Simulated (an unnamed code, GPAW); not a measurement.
# Ballistic transport through propane-1,3-diamine between two Cu chains, from relaxation to T(E), part 2 of 4

Aim: the conductance of propane-1,3-diamine between two Cu chains after relaxation, and whether geometry, basis or functional moves it most.

GPAW 26.7.0 and the unnamed code; unnamed-code plane waves; relaxation of the junction with the lead ends held; PAW set soft_1 (the session's first sound run).

So far. Step 2 (Relaxing the atoms): The relaxation lowered the energy of the cell by 1.04 eV.

### 3. Plane waves, PBE

Plane waves give the reference curve, free of the bias of atom-centred orbitals.

This step: unnamed-code plane waves; Landauer transmission by layers, zero bias; PAW set soft_1 (unnamed code).

Input file input.yaml:

```yaml
crystal:
  lattice:
    - [9.9086644763, 0.0, 0.0]
    - [0.0, 9.0, 0.0]
    - [0.0, 0.0, 33.6246939082]
  atoms:
    - { symbol: Cu, position: [0.5, 0.5, 0.0342010548] }
    - { symbol: Cu, position: [0.5, 0.5, 0.1026031645] }
    - { symbol: Cu, position: [0.5, 0.5, 0.1710052742] }
    - { symbol: Cu, position: [0.5, 0.5, 0.2394073838] }
    - { symbol: Cu, position: [0.6048144733, 0.5051357813, 0.3029845821] }
    - { symbol: Cu, position: [0.5297035, 0.5010497694, 0.3678578556] }
    - { symbol: H, position: [0.3874199653, 0.4140893366, 0.4241885262] }
    - { symbol: H, position: [0.3959087867, 0.5951591568, 0.4250000247] }
    - { symbol: "N", position: [0.4543987844, 0.5010747193, 0.4243856959] }
    - { symbol: H, position: [0.5978221284, 0.3922776536, 0.459936397] }
    - { symbol: H, position: [0.6078317588, 0.5878713704, 0.4606314742] }
    - { symbol: C, position: [0.5369185969, 0.4940978012, 0.4614653135] }
    - { symbol: H, position: [0.3807775246, 0.4040085611, 0.4995340671] }
    - { symbol: H, position: [0.391615667, 0.5999594384, 0.5003344444] }
    - { symbol: C, position: [0.4528008293, 0.4975196636, 0.4999554058] }
    - { symbol: C, position: [0.536395975, 0.4896928607, 0.5385002053] }
    - { symbol: H, position: [0.6080135065, 0.5826676497, 0.5400709555] }
    - { symbol: H, position: [0.5964900014, 0.3871760227, 0.5393679515] }
    - { symbol: "N", position: [0.4534286102, 0.4937493204, 0.5755233347] }
    - { symbol: H, position: [0.3965790613, 0.5890725602, 0.5756864872] }
    - { symbol: H, position: [0.3849702966, 0.4082090211, 0.5748512248] }
    - { symbol: Cu, position: [0.5273933172, 0.4833077842, 0.6321456803] }
    - { symbol: Cu, position: [0.6002418994, 0.4644211383, 0.6970632195] }
    - { symbol: Cu, position: [0.5, 0.5, 0.7605926162] }
    - { symbol: Cu, position: [0.5, 0.5, 0.8289947258] }
    - { symbol: Cu, position: [0.5, 0.5, 0.8973968355] }
    - { symbol: Cu, position: [0.5, 0.5, 0.9657989452] }
kpoints:
  mp_grid: { grid: [1, 1, 3] }
hamiltonian:
  xc: pbe
  pseudopotentials: { kind: paw, paw: { folder: soft_1 } }
scf:
  occupations: { method: fermi_dirac, width: 0.1 }
output:
  transmission:
    leads: [[0, 1]]
    e_range: [-2, 2]
    de: 0.025
    kmesh: [1, 1]
    reduced_basis: true
  write_potential: true
  write_density: true
  volumetric_format: npy
```

Run with:

```bash
dft run input.yaml --threads 4 --pin off --max-ram 8192MiB --backend cpu --events-out ev --progress --plain --runs-dir out
```

Numbers of over 12 decimals in the logs are rounded to 6 here.

Log:

```text
[...]
Crystal: 27 atoms, lattice volume = 2998.582 Å³
Basis set: ecut = 420 eV, 58599 PW (Γ)
Bands: 157, of which v1, the nominal top of the filled ones, is band 130 counted from 1 (129 counted from 0)
Symmetry: 1 space group operations
[...]
k-points: 2 of 3 (time reversal used)
[...]
SCF iter   1: F=—  HF=-81171.342657 eV  |F-HF|=—  |Δ(HF+E_count)|=         —  Δρ=3.90e-2  dr2=3.78e1  ethr=3.10e-3  ⟨swp⟩=8.0  Hψ=1384  notcnv=0  defer=3
[...]
SCF iter  17: F=-81161.633876 eV  HF=-81161.633876 eV  |F-HF|=6.94e-8  |Δ(HF+E_count)|=   2.90e-7  Δρ=1.79e-6  dr2=9.84e-8  ethr=3.85e-11  ⟨swp⟩=20.5  Hψ=1320  notcnv=0
SCF 1 converged in 17 iterations: F = -81161.633876 eV  dr2 = 9.84e-8
[...]
transmission: 42 of 252 steps passed
transmission: 84 of 252 steps passed
[...]
transmission: 252 of 252 steps passed
WARN: The output density's exchange-correlation potential varies sharply where the density is thin. Do not read a vacuum level from v_tot or v_xc, or from such a field of the output density. On a cell that repeats whose density bears no net charge and no dipole along the vacuum's axis use v_es (v_loc + v_h of the components); under efield.dipole_correction with no amplitude use v_es + v_field, which holds any externa [...]
SCF converged after 17 iterations
Free energy (F): -81161.633876 eV
[...]
Internal energy: -81161.255059 eV  (E = F + TS)
E sigma→0 (E₀):  -81161.444467 eV
Entropy (-TS):   -0.378817 eV (-14.030 meV/atom)
Fermi energy:    -2.962962 eV
[...]
--- Band table (eV) ---
  k-point 0: bands = [... 126 lower, -3.3506, -3.2426, -3.2194, -3.2067, -2.8851, -2.1823, -1.6887, -1.2473, ... 23 higher]
  k-point 1: bands = [... 126 lower, -3.3508, -3.2430, -3.2195, -3.2067, -2.8762, -2.1992, -1.6137, -1.4314, ... 23 higher]
--- Transmission ---
  basis      : 787 plane waves across, 42 finite elements along
  points     : 1, standing for a mesh of 1 x 1
  filling    : by the input's occupations and mesh, since the crystals that have channels conduct as metals do. If one of these is a semiconductor, that mesh has misplaced its level
  energies   : 161 from -2.000000 to 2.000000 eV about the Fermi level, 0.025000 eV apart; the leads are filled to 0.000000 eV, and channels, transmission and decay are at 0.000000 eV
  crystal 0  : Cu1, at the sites [0, 1], period 2.3000 Å, over 18.40 Å; its Hamiltonian steps by up to 34.1 meV: too much for a lead, lay more layers or, if its atoms are ordered, name the step of that order
    offset         : up to 0.0000 Å between an atom of the period and one for which it stands
    filled         : 151.1 meV over the level at which it is neutral
    channels       : 1.000000e0 a spin
    conductance    : 8.7014e13 S/m² at 300 K; may be off by some 0.0 % by where its bands' edges are placed, 41.7 % from the distance to neutral
  junction   : crystal 0 to crystal 0, 0.70 to 32.02 Å
    transmission   : 1.002404e-3 a spin
    error estimate : 3.378676e-8 a spin from the reduction of the transverse basis, at the most 1.542582e-4 at 1.825000 eV
    conductance    : 8.7347e10 S/m² at 300 K (8.7347e10 on every other energy)
    error estimate : 0.0 % from the energy spacing and 0.0 % from band edges of the leads and from resonances (wavevectors taken as independent; lower de), 0.0 % from the reduction of the transverse basis, 3.2 % from the steps of its leads' Hamiltonians or their offsets (lay more layers), 11.1 % from the distance to neutral
    resistance     : 1.1437e1 Ω µm² beyond half of each lead's own
```

Elapsed: 4.9 min, on 4 threads of Intel Xeon Platinum 8488C (Sapphire Rapids), shared host; peak memory 4.1 GiB.

The column dr2 measures how far the density is from self-consistency, as an energy; F and HF (Harris–Foulkes) agree once it is small.

This step gave:

```yaml
free_energy: -81161.6339 eV
lead_level: 0 eV from the Fermi level
transmission_at_the_fermi_level_one_spin: 0.001002
open_channels_of_the_lead_at_the_fermi_level_one_spin: 1
step_of_the_potential_along_the_lead: 34.1 meV
offset_of_the_lead: 0 Å
filling_of_the_lead_less_its_bulk_value_in_size: 151.1 meV
conductance: 0.001005 G₀
```

One spin. The transmission, zone mean by energy, zero at the Fermi level:

| energy (eV) | transmission, zone mean |
| --- | --- |
| -2.000 | 0.0674 |
| -1.900 | 0.0107 |
| -1.800 | 0.0144 |
| -1.700 | 0.0131 |
| -1.600 | 0.00806 |
| -1.500 | 0.00387 |
| -1.400 | 0.00605 |
| -1.300 | 0.0101 |
| -1.200 | 0.0111 |
| -1.100 | 0.0211 |
| -1.000 | 0.0188 |
| -0.900 | 0.00265 |
| -0.800 | 0.00459 |
| -0.700 | 0.00335 |
| -0.600 | 0.00210 |
| -0.500 | 0.00153 |
| -0.400 | 0.00130 |
| -0.300 | 0.00124 |
| -0.200 | 0.00120 |
| -0.100 | 0.00106 |
| 0.000 | 0.00100 |
| 0.100 | 9.7e-4 |
| 0.200 | 9.6e-4 |
| 0.300 | 9.9e-4 |
| 0.400 | 0.00106 |
| 0.500 | 0.00119 |
| 0.600 | 0.00143 |
| 0.700 | 0.00185 |
| 0.800 | 0.00265 |
| 0.900 | 0.00434 |
| 1.000 | 0.00839 |
| 1.100 | 0.0202 |
| 1.200 | 0.0660 |
| 1.300 | 0.320 |
| 1.400 | 0.998 |
| 1.500 | 0.706 |
| 1.600 | 0.601 |
| 1.700 | 0.686 |
| 1.800 | 0.866 |
| 1.900 | 0.989 |
| 2.000 | 0.997 |

One spin. The open channels, zone mean by energy, zero at the Fermi level:

| energy (eV) | open channels, zone mean |
| --- | --- |
| -2.000 | 1 |
| -1.800 | 3 |
| -1.600 | 3 |
| -1.400 | 3 |
| -1.200 | 3 |
| -1.000 | 4 |
| -0.800 | 6 |
| -0.600 | 6 |
| -0.400 | 4 |
| -0.200 | 3 |
| 0.000 | 1 |
| 0.200 | 1 |
| 0.400 | 1 |
| 0.600 | 1 |
| 0.800 | 1 |
| 1.000 | 1 |
| 1.200 | 1 |
| 1.400 | 1 |
| 1.600 | 1 |
| 1.800 | 1 |
| 2.000 | 1 |

Crystal 0, spin -, k parallel (0, 0); distinct values, listed up to 1.5 1/Å. The Im kz of the slowest decaying states by energy, zero at the Fermi level:

```
energy (eV)  decay 1 (Å⁻¹)  decay 2 (Å⁻¹)  decay 3 (Å⁻¹)  decay 4 (Å⁻¹)
     -2.000          0.327          0.328          0.662           1.10
     -1.800          0.583           1.03           1.03           1.28
     -1.600          0.486          0.932          0.933           1.26
     -1.400          0.360          0.808          0.809           1.24
     -1.200          0.135          0.629          0.629           1.22
     -1.000          0.259          0.260           1.21           1.22
     -0.800           1.19           1.21           1.21           1.32
     -0.600           1.17           1.19           1.19           1.30
     -0.400          0.586          0.586           1.15           1.16
     -0.200          0.148          0.790          0.790           1.13
      0.000          0.221          0.221          0.335          0.926
      0.200          0.301          0.302          0.447           1.03
      0.400          0.351          0.352          0.532           1.07
      0.600          0.384          0.384          0.601           1.04
      0.800          0.404          0.405          0.660           1.01
      1.000          0.414          0.416          0.711          0.986
      1.200          0.416          0.418          0.756          0.958
      1.400          0.411          0.413          0.795          0.929
      1.600          0.399          0.402          0.831          0.899
      1.800          0.379          0.383          0.864          0.868
      2.000          0.352          0.357          0.836          0.894
```

Crystal 0, spin -, k parallel (0, 0). The Re kz of states that move upwards by energy, zero at the Fermi level:

```
energy (eV)  channel 1 (Å⁻¹)  channel 2 (Å⁻¹)  channel 3 (Å⁻¹)  channel 4 (Å⁻¹)  channel 5 (Å⁻¹)  channel 6 (Å⁻¹)
     -2.000            0.573                -                -                -                -                -
     -1.800            -1.24            -1.24            0.618                -                -                -
     -1.600           -0.985           -0.984            0.663                -                -                -
     -1.400           -0.834           -0.834            0.709                -                -                -
     -1.200           -0.711           -0.710            0.758                -                -                -
     -1.000           -0.599           -0.599            0.309            0.815                -                -
     -0.800           -0.492           -0.492            0.457            0.633            0.633            0.883
     -0.600           -0.383           -0.383            0.562            0.973             1.25             1.25
     -0.400           -0.261           -0.261            0.642             1.10                -                -
     -0.200          -0.0621          -0.0595            0.705                -                -                -
      0.000            0.755                -                -                -                -                -
      0.200            0.798                -                -                -                -                -
      0.400            0.835                -                -                -                -                -
      0.600            0.869                -                -                -                -                -
      0.800            0.900                -                -                -                -                -
      1.000            0.929                -                -                -                -                -
      1.200            0.957                -                -                -                -                -
      1.400            0.984                -                -                -                -                -
      1.600             1.01                -                -                -                -                -
      1.800             1.04                -                -                -                -                -
      2.000             1.06                -                -                -                -                -
```

The electrostatic potential energy of an electron (with the applied field's), less the Fermi level, planar mean oscillates, so the rows of the table below give means over windows of 1 Å about each position, cut where the curve ends. Its first 14 maxima inside the range that stand out by 2 % of the span (Å: eV): 2.2: 4.85, 4.6: 4.76, 6.9: 4.65, 9.1: 4.18, 11.2: 3.84, 13.3: 2.78, 14.8: 1.68, 16.1: 1.66, 17.5: 1.66, 18.7: 1.67, 20.3: 2.78, 22.4: 3.84, 24.5: 4.18, 26.8: 4.65. Its first 14 minima: 1.2: 3.53, 3.4: 3.49, 5.8: 3.42, 8.1: 3.14, 10.2: 2.81, 12.4: 2.05, 14.3: 1.14, 15.5: 0.824, 16.7: 0.802, 18.1: 0.823, 19.3: 1.14, 21.2: 2.05, 23.5: 2.81, 25.6: 3.14.

Electrostatic potential energy of an electron (with the applied field's), less the Fermi level, planar mean against z; means over each step:

| z (Å) | electrostatic potential energy of an electron (with the applied field's), less the Fermi level, planar mean (eV) |
| --- | --- |
| 0 | 4.71 |
| 1 | 3.80 |
| 2 | 4.56 |
| 3 | 4.07 |
| 4 | 4.15 |
| 5 | 4.36 |
| 6 | 3.74 |
| 7 | 4.47 |
| 8 | 3.39 |
| 9 | 4.00 |
| 10 | 3.12 |
| 11 | 3.60 |
| 12 | 2.70 |
| 13 | 2.49 |
| 14 | 1.78 |
| 15 | 1.36 |
| 16 | 1.33 |
| 17 | 1.16 |
| 18 | 1.16 |
| 19 | 1.43 |
| 20 | 2.35 |
| 21 | 2.27 |
| 22 | 3.31 |
| 23 | 3.26 |
| 24 | 3.55 |
| 25 | 3.73 |
| 26 | 3.75 |
| 27 | 4.41 |
| 28 | 3.66 |
| 29 | 4.62 |
| 30 | 3.77 |
| 31 | 4.53 |
| 32 | 4.12 |
| 33 | 4.17 |

The valence density, planar mean oscillates, so the rows of the table below give means over windows of 2 Å about each position, cut where the curve ends. Its first 14 maxima inside the range that stand out by 2 % of the span (Å: e/Å³): 1.2: 0.306, 3.4: 0.311, 5.7: 0.298, 8.1: 0.311, 10.2: 0.311, 12.4: 0.309, 14.3: 0.0759, 15.5: 0.0632, 16.7: 0.0625, 18.1: 0.0632, 19.3: 0.0761, 21.2: 0.309, 23.5: 0.311, 25.6: 0.311. Its first 14 minima: 2.2: 0.0121, 4.6: 0.0117, 6.9: 0.0123, 9.1: 0.0133, 11.4: 0.0150, 13.3: 0.0161, 14.9: 0.0439, 16.1: 0.0405, 17.5: 0.0404, 18.7: 0.0440, 20.3: 0.0160, 22.3: 0.0150, 24.5: 0.0133, 26.8: 0.0123.

Valence density, planar mean against z; means over each step:

| z (Å) | valence density, planar mean (e/Å³) |
| --- | --- |
| 0 | 0.0655 |
| 2 | 0.0829 |
| 4 | 0.100 |
| 6 | 0.104 |
| 8 | 0.105 |
| 10 | 0.106 |
| 12 | 0.105 |
| 14 | 0.0452 |
| 16 | 0.0529 |
| 18 | 0.0507 |
| 20 | 0.0533 |
| 22 | 0.0953 |
| 24 | 0.103 |
| 26 | 0.103 |
| 28 | 0.105 |
| 30 | 0.104 |
| 32 | 0.102 |

The largest of the program's own error estimates on the conductance is 11 %. T at the Fermi level is 0.00100; the potential still steps by 34.1 meV from one lead period to the next, more than the program accepts for a lead, so the cell is too short for a firm reference, and the program's own error estimates apply.

(Continued in part 3 of 4.)

[Logs are printed without paths, hosts, clocks, repeated set-up lines and the standing remarks that a program may print on its own settings, such as how far it seeks lower states.]

[Hosts, paths, dates, database ids (printed as entryN), source tags and the programs' standing remarks are cut or masked in the printed files.]
